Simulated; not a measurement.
# VN/GaN/VN: conductance against the thickness of the layer, part 2 of 6

Aim: the conductance of VN/GaN/VN junctions as the barrier thickens. Both electrodes are VN rock salt(001); the barrier is GaN rock salt(001) (non-polar). In the first transport cell, after relaxation, the nearest pair of electrode and barrier is N–Ga at 2.12 Å, along the normal, at the lower face and N–Ga at 2.12 Å, along the normal, at the upper one. All share a net of side 3.019 Å, which strains the lower electrode by +3.6 % and the barrier by +0.0 %, against typed lattice constants near PBE's. The first steps treat the bulk electrodes alone.

PBE DFT, plane waves, PAW files (the session's first sound run).

So far: Starting point; Layer spacing of the electrode.

The structure was built from a prototype and need not be the compound's stable phase.

## (3) Relaxation

System of this step: VN/GaN/VN. The cell holds 24 atoms: 12 N, 8 V and 4 Ga. Cell: a = 3.019 Å, b = 3.019 Å, c = 39.032 Å, α = 90.0°, β = 90.0°, γ = 90.0°. Vacuum lies along c.

Tunnelling depends exponentially on distance, so the interfaces are relaxed first. A short slab in vacuum serves: only the barrier and the layers next to it are taken over, and later cells can add or drop layers in the barrier's middle. The dipole correction removes the field that unlike faces would set up across the vacuum.

input.yaml

```yaml
crystal:
  lattice:
    - [3.019, 0.0, 0.0]
    - [0.0, 3.019, 0.0]
    - [0.0, 0.0, 39.0315411539]
  atoms:
    - { symbol: "N", position: [0.5, 0.5, 0.2049624423] }
    - { symbol: V, position: [0.0, 0.0, 0.2049624423] }
    - { symbol: "N", position: [0.0, 0.0, 0.2563995923] }
    - { symbol: V, position: [0.5, 0.5, 0.2563995923] }
    - { symbol: "N", position: [0.5, 0.5, 0.3078367424] }
    - { symbol: V, position: [0.0, 0.0, 0.3078367424] }
    - { symbol: "N", position: [0.0, 0.0, 0.3592738924] }
    - { symbol: V, position: [0.5, 0.5, 0.3592738924] }
    - { symbol: "N", position: [0.5, 0.5, 0.4179443915] }
    - { symbol: Ga, position: [0.0, 0.0, 0.4179443915] }
    - { symbol: "N", position: [0.0, 0.0, 0.4726481305] }
    - { symbol: Ga, position: [0.5, 0.5, 0.4726481305] }
    - { symbol: "N", position: [0.5, 0.5, 0.5273518695] }
    - { symbol: Ga, position: [0.0, 0.0, 0.5273518695] }
    - { symbol: "N", position: [0.0, 0.0, 0.5820556085] }
    - { symbol: Ga, position: [0.5, 0.5, 0.5820556085] }
    - { symbol: "N", position: [0.5, 0.5, 0.6407261076] }
    - { symbol: V, position: [0.0, 0.0, 0.6407261076] }
    - { symbol: "N", position: [0.0, 0.0, 0.6921632576] }
    - { symbol: V, position: [0.5, 0.5, 0.6921632576] }
    - { symbol: "N", position: [0.5, 0.5, 0.7436004077] }
    - { symbol: V, position: [0.0, 0.0, 0.7436004077] }
    - { symbol: "N", position: [0.0, 0.0, 0.7950375577] }
    - { symbol: V, position: [0.5, 0.5, 0.7950375577] }
kpoints:
  mp_grid: { grid: [8, 8, 1] }
scf:
  occupations: { method: fermi_dirac, width: 0.1 }
  max_iter: 150
hamiltonian:
  xc: pbe
efield:
  axis: 3
  dipole_correction: true
relax:
  f_tol: 0.04
  max_steps: 60
output:
  forces: true
```

Command:

```console
$ dft run input.yaml --threads 4 --pin off --max-ram 10240MiB --backend cpu --events-out ev --progress --plain --runs-dir out
```

Numbers of over 12 decimals in the logs are rounded to 6 here.

The program printed:

```text
[...]
Crystal: 24 atoms, lattice volume = 355.748 Å³
Basis set: ecut = 420 eV, 6835 PW (Γ), exchange–correlation on 48×48×540 points (8 copies of the dense FFT grid, shifted against one another)
Bands: 132, of which v1, the nominal top of the filled ones, is band 108 counted from 1 (107 counted from 0)
Symmetry: 8 space group operations
k-points: 15 of 64
[...]
SCF iter   1: F=—  HF=-43052.093828 eV  |F-HF|=—  |Δ(HF+E_count)|=         —  Δρ=2.75e-2  dr2=1.82e1  ethr=1.77e-3  p=0.000 e·Å  D=1.65e-13 V/Å  ΔV_dip=-0.00 eV  dr2_dipole=2.59e-6  V_vac-E_F(+/−)=3.59/3.59 eV  ⟨swp⟩=6.7  Hψ=8253  notcnv=0
efield: sawtooth ramp at fractional position 0.9500 (placed from the atoms, in the widest stretch of the axis that holds none; the zero of the levels goes with the place), width 0.1000; the density the first Hamiltonian is built on has a dipole p = 0.000 e·Å; the dipole correction subtracts the counter field D = 1.65e-13 V/Å, which shifts the + side's vacuum level by -0.00 eV against the − side's; the planar-averaged density in the ramp window peaks in size at 3.4e-5 e/Å³
[...]
SCF iter   2: F=—  HF=-43051.842620 eV  |F-HF|=—  |Δ(HF+E_count)|=   2.51e-1  Δρ=6.96e-3  dr2=1.15e0  ethr=1.77e-3  p=-0.000 e·Å  D=-7.65e-6 V/Å  ΔV_dip=0.00 eV  dr2_dipole=8.02e-10  V_vac-E_F(+/−)=3.33/3.33 eV  ⟨swp⟩=2.4  Hψ=2372  notcnv=0
[...]
SCF iter   6: F=-43051.819769 eV  HF=-43051.819788 eV  |F-HF|=1.90e-5  |Δ(HF+E_count)|=   1.21e-5  Δρ=5.02e-5  dr2=2.42e-5  ethr=1.85e-8  p=-0.000 e·Å  D=-8.61e-7 V/Å  ΔV_dip=0.00 eV  dr2_dipole=3.88e-8  V_vac-E_F(+/−)=3.26/3.26 eV  ⟨swp⟩=3.7  Hψ=8595  notcnv=0
SCF 1 converged in 6 iterations: F = -43051.819769 eV  dr2 = 2.42e-5
[...]
relax step   1: F+E_penalty+E_count = -43051.81976912 eV  Δ(F+E_penalty+E_count) = +0.000e0 eV  max|allowed force component| = 2.460e0 eV/Å  Δτ_max = 0.0000 Å  (6 SCF iters, dr2 threshold 4.00e-5 eV, accepted)
[...]
SCF iter   1: F=—  HF=-43052.592621 eV  |F-HF|=—  |Δ(HF+E_count)|=         —  Δρ=1.34e-2  dr2=2.64e0  ethr=1.22e-3  p=-0.000 e·Å  D=-8.61e-7 V/Å  ΔV_dip=0.00 eV  dr2_dipole=4.41e-8  V_vac-E_F(+/−)=3.31/3.31 eV  ⟨swp⟩=1.2  Hψ=7610  notcnv=0
efield: sawtooth ramp at fractional position 0.9500 (handed on by an earlier solve), width 0.1000; the density the first Hamiltonian is built on has a dipole p = -0.000 e·Å; the dipole correction subtracts the counter field D = -8.61e-7 V/Å, which shifts the + side's vacuum level by +0.00 eV against the − side's; the planar-averaged density in the ramp window peaks in size at 7.7e-6 e/Å³
[...]
SCF iter   2: F=—  HF=-43052.537933 eV  |F-HF|=—  |Δ(HF+E_count)|=   5.47e-2  Δρ=4.39e-3  dr2=1.16e-1  ethr=1.22e-3  p=-0.000 e·Å  D=-4.06e-7 V/Å  ΔV_dip=0.00 eV  dr2_dipole=3.99e-10  V_vac-E_F(+/−)=3.48/3.48 eV  ⟨swp⟩=2.6  Hψ=2548  notcnv=0
[...]
SCF iter   6: F=-43052.513923 eV  HF=-43052.513936 eV  |F-HF|=1.35e-5  |Δ(HF+E_count)|=   2.44e-5  Δρ=5.37e-5  dr2=2.37e-5  ethr=4.63e-8  p=-0.000 e·Å  D=-4.84e-8 V/Å  ΔV_dip=0.00 eV  dr2_dipole=8.70e-11  V_vac-E_F(+/−)=3.56/3.56 eV  ⟨swp⟩=3.1  Hψ=7684  notcnv=0
SCF 2 converged in 6 iterations: F = -43052.513923 eV  dr2 = 2.37e-5
relax step   2: F+E_penalty+E_count = -43052.51392291 eV  Δ(F+E_penalty+E_count) = -6.942e-1 eV  max|allowed force component| = 9.616e-1 eV/Å  Δτ_max = 0.1365 Å  (6 SCF iters, dr2 threshold 1.00e-4 eV, accepted)
[...]
SCF iter   6: F=-43052.644202 eV  HF=-43052.644208 eV  |F-HF|=5.62e-6  |Δ(HF+E_count)|=   1.92e-5  Δρ=5.01e-5  dr2=1.56e-5  ethr=2.68e-8  p=0.000 e·Å  D=7.25e-8 V/Å  ΔV_dip=-0.00 eV  dr2_dipole=8.58e-14  V_vac-E_F(+/−)=3.82/3.82 eV  ⟨swp⟩=3.5  Hψ=8391  notcnv=0
SCF 3 converged in 6 iterations: F = -43052.644202 eV  dr2 = 1.56e-5
[...]
relax step   3: F+E_penalty+E_count = -43052.64420222 eV  Δ(F+E_penalty+E_count) = -1.303e-1 eV  max|allowed force component| = 1.637e-1 eV/Å  Δτ_max = 0.0694 Å  (6 SCF iters, dr2 threshold 5.78e-5 eV, accepted)
[...]
relax step   4: F+E_penalty+E_count = -43052.65218556 eV  Δ(F+E_penalty+E_count) = -7.983e-3 eV  max|allowed force component| = 8.069e-2 eV/Å  Δτ_max = 0.0130 Å  (6 SCF iters, dr2 threshold 1.68e-6 eV, accepted)
SCF iter   1: F=—  HF=-43052.653853 eV  |F-HF|=—  |Δ(HF+E_count)|=         —  Δρ=1.35e-3  dr2=4.43e-2  ethr=2.29e-4  p=0.000 e·Å  D=3.01e-9 V/Å  ΔV_dip=-0.00 eV  dr2_dipole=1.44e-13  V_vac-E_F(+/−)=3.80/3.80 eV  ⟨swp⟩=2.1  Hψ=2568  notcnv=0
[...]
SCF iter   7: F=-43052.653348 eV  HF=-43052.653348 eV  |F-HF|=3.13e-8  |Δ(HF+E_count)|=   2.87e-7  Δρ=2.81e-6  dr2=4.37e-8  ethr=4.63e-11  p=0.000 e·Å  D=8.03e-10 V/Å  ΔV_dip=-0.00 eV  dr2_dipole=7.54e-15  V_vac-E_F(+/−)=3.80/3.80 eV  ⟨swp⟩=4.4  Hψ=6511  notcnv=0
SCF 5 converged in 7 iterations: F = -43052.653348 eV  dr2 = 4.37e-8
relax step   5: F+E_penalty+E_count = -43052.65334837 eV  Δ(F+E_penalty+E_count) = -1.163e-3 eV  max|allowed force component| = 2.506e-2 eV/Å  Δτ_max = 0.0111 Å  (7 SCF iters, accepted)
SCF converged after 7 iterations
Free energy (F): -43052.653348 eV
[...]
Internal energy: -43052.139561 eV  (E = F + TS)
E sigma→0 (E₀):  -43052.396455 eV
Entropy (-TS):   -0.513788 eV (-21.408 meV/atom)
Fermi energy:    8.790002 eV
Dipole field:    D = 0.000000 V/Å  (p = 0.000000 e·Å, saw-weighted, corrected)
Work function:   Φ+ = 3.7955 eV   Φ− = 3.7956 eV
Levels:          The Fermi level and band energies are counted from a zero that moves with the ramp; work functions are not
[...]
--- Forces (eV/Å), atoms counted from 1 ---
  atom   1  N     -0.00000000     0.00000000    -0.00310841
  atom   2  V     -0.00000000     0.00000000     0.00628760
  atom   3  N      0.00000000     0.00000000    -0.00039627
  atom   4  V     -0.00000000     0.00000000     0.02416131
  atom   5  N      0.00000000     0.00000000    -0.02505228
  atom   6  V     -0.00000000     0.00000000    -0.01858224
  atom   7  N      0.00000000     0.00000000     0.00984726
  atom   8  V     -0.00000000     0.00000000     0.00683058
  atom   9  N      0.00000000     0.00000000    -0.00409020
  atom  10  Ga     0.00000000     0.00000000     0.00614727
  atom  11  N     -0.00000000     0.00000000    -0.00582671
  atom  12  Ga     0.00000000     0.00000000     0.00508937
  atom  13  N      0.00000000     0.00000000     0.00581000
  atom  14  Ga    -0.00000000     0.00000000    -0.00508281
  atom  15  N     -0.00000000     0.00000000     0.00410580
  atom  16  Ga     0.00000000     0.00000000    -0.00614574
  atom  17  N     -0.00000000     0.00000000    -0.00984122
  atom  18  V      0.00000000     0.00000000    -0.00685052
  atom  19  N      0.00000000     0.00000000     0.02505865
  atom  20  V     -0.00000000     0.00000000     0.01858283
  atom  21  N     -0.00000000     0.00000000     0.00039565
  atom  22  V     -0.00000000     0.00000000    -0.02416093
  atom  23  N      0.00000000     0.00000000     0.00310867
  atom  24  V      0.00000000     0.00000000    -0.00628809
  max |Σ_I F_I| component: 4.38e-7 eV/Å
--- Relaxed structure (5 steps of the walk, 5 accepted, 0 SCFs on fresh bases) ---
  F+E_penalty+E_count = -43052.65334837 eV   max|allowed force component| = 2.506e-2 eV/Å
  atoms:
    - { symbol: N, position: [0.500000, 0.500000, 0.203867] }
    - { symbol: V, position: [0, 0.0, 0.209679] }
    - { symbol: N, position: [0, 0.0, 0.258055] }
    - { symbol: V, position: [0.500000, 0.500000, 0.257157] }
    - { symbol: N, position: [0.500000, 0.500000, 0.309583] }
    - { symbol: V, position: [0, 0.0, 0.311969] }
    - { symbol: N, position: [0, 0.0, 0.363918] }
    - { symbol: V, position: [0.500000, 0.500000, 0.359951] }
    - { symbol: N, position: [0.500000, 0.500000, 0.417423] }
    - { symbol: Ga, position: [0, 0.0, 0.418259] }
    - { symbol: N, position: [0, 0.0, 0.472679] }
    - { symbol: Ga, position: [0.500000, 0.500000, 0.472523] }
    - { symbol: N, position: [0.500000, 0.500000, 0.527321] }
    - { symbol: Ga, position: [0, 0.0, 0.527477] }
    - { symbol: N, position: [0, 0.0, 0.582577] }
    - { symbol: Ga, position: [0.500000, 0.500000, 0.581741] }
    - { symbol: N, position: [0.500000, 0.500000, 0.636082] }
    - { symbol: V, position: [0, 0.0, 0.640049] }
    - { symbol: N, position: [0, 0.0, 0.690417] }
    - { symbol: V, position: [0.500000, 0.500000, 0.688031] }
    - { symbol: N, position: [0.500000, 0.500000, 0.741945] }
    - { symbol: V, position: [0, 0.0, 0.742843] }
    - { symbol: N, position: [0, 0.0, 0.796133] }
    - { symbol: V, position: [0.500000, 0.500000, 0.790321] }
```

Elapsed: 82 s, on 4 threads of Arm Neoverse V2, shared host; peak memory 1.4 GiB.

The steps of the relaxation:

```csv
step,energy less that of the first step (eV),largest force component (eV/Å)
1,0.0000,2.4601
2,-0.6942,0.9616
3,-0.8244,0.1637
4,-0.8324,0.0807
5,-0.8336,0.0251
```

Forces are held to the 8 operations that the run works with; a distortion that breaks them can't arise in this run.

The atoms that moved most (Å):

| atom | dx | dy | dz | length |
| --- | --- | --- | --- | --- |
| V2 | 0.000 | 0.000 | 0.184 | 0.184 |
| V24 | 0.000 | 0.000 | -0.184 | 0.184 |
| N17 | 0.000 | 0.000 | -0.181 | 0.181 |
| N7 | 0.000 | 0.000 | 0.181 | 0.181 |
| V6 | 0.000 | 0.000 | 0.161 | 0.161 |
| V20 | 0.000 | 0.000 | -0.161 | 0.161 |
| N19 | 0.000 | 0.000 | -0.068 | 0.068 |
| N5 | 0.000 | 0.000 | 0.068 | 0.068 |

Numbers from this step:

- free energy: -43052.6533 eV
- Fermi energy: 8.790 eV
- work function, upper face: 3.795 eV
- work function, lower face: 3.796 eV
- dipole moment: 1.74e-7 e·Å
- dipole field: 8.84e-8 V/Å

The largest force component on a free atom ends at 0.025 eV/Å. The work functions of the outer faces are 3.80 and 3.80 eV.

[end of part 2 of 6]

[Logs are printed without paths, hosts, clocks, repeated set-up lines and the standing remarks that a program may print on its own settings, such as how far it seeks lower states.]

[Hosts, paths, dates, database ids (printed as entryN), source tags and the programs' standing remarks are cut or masked in the printed files.]
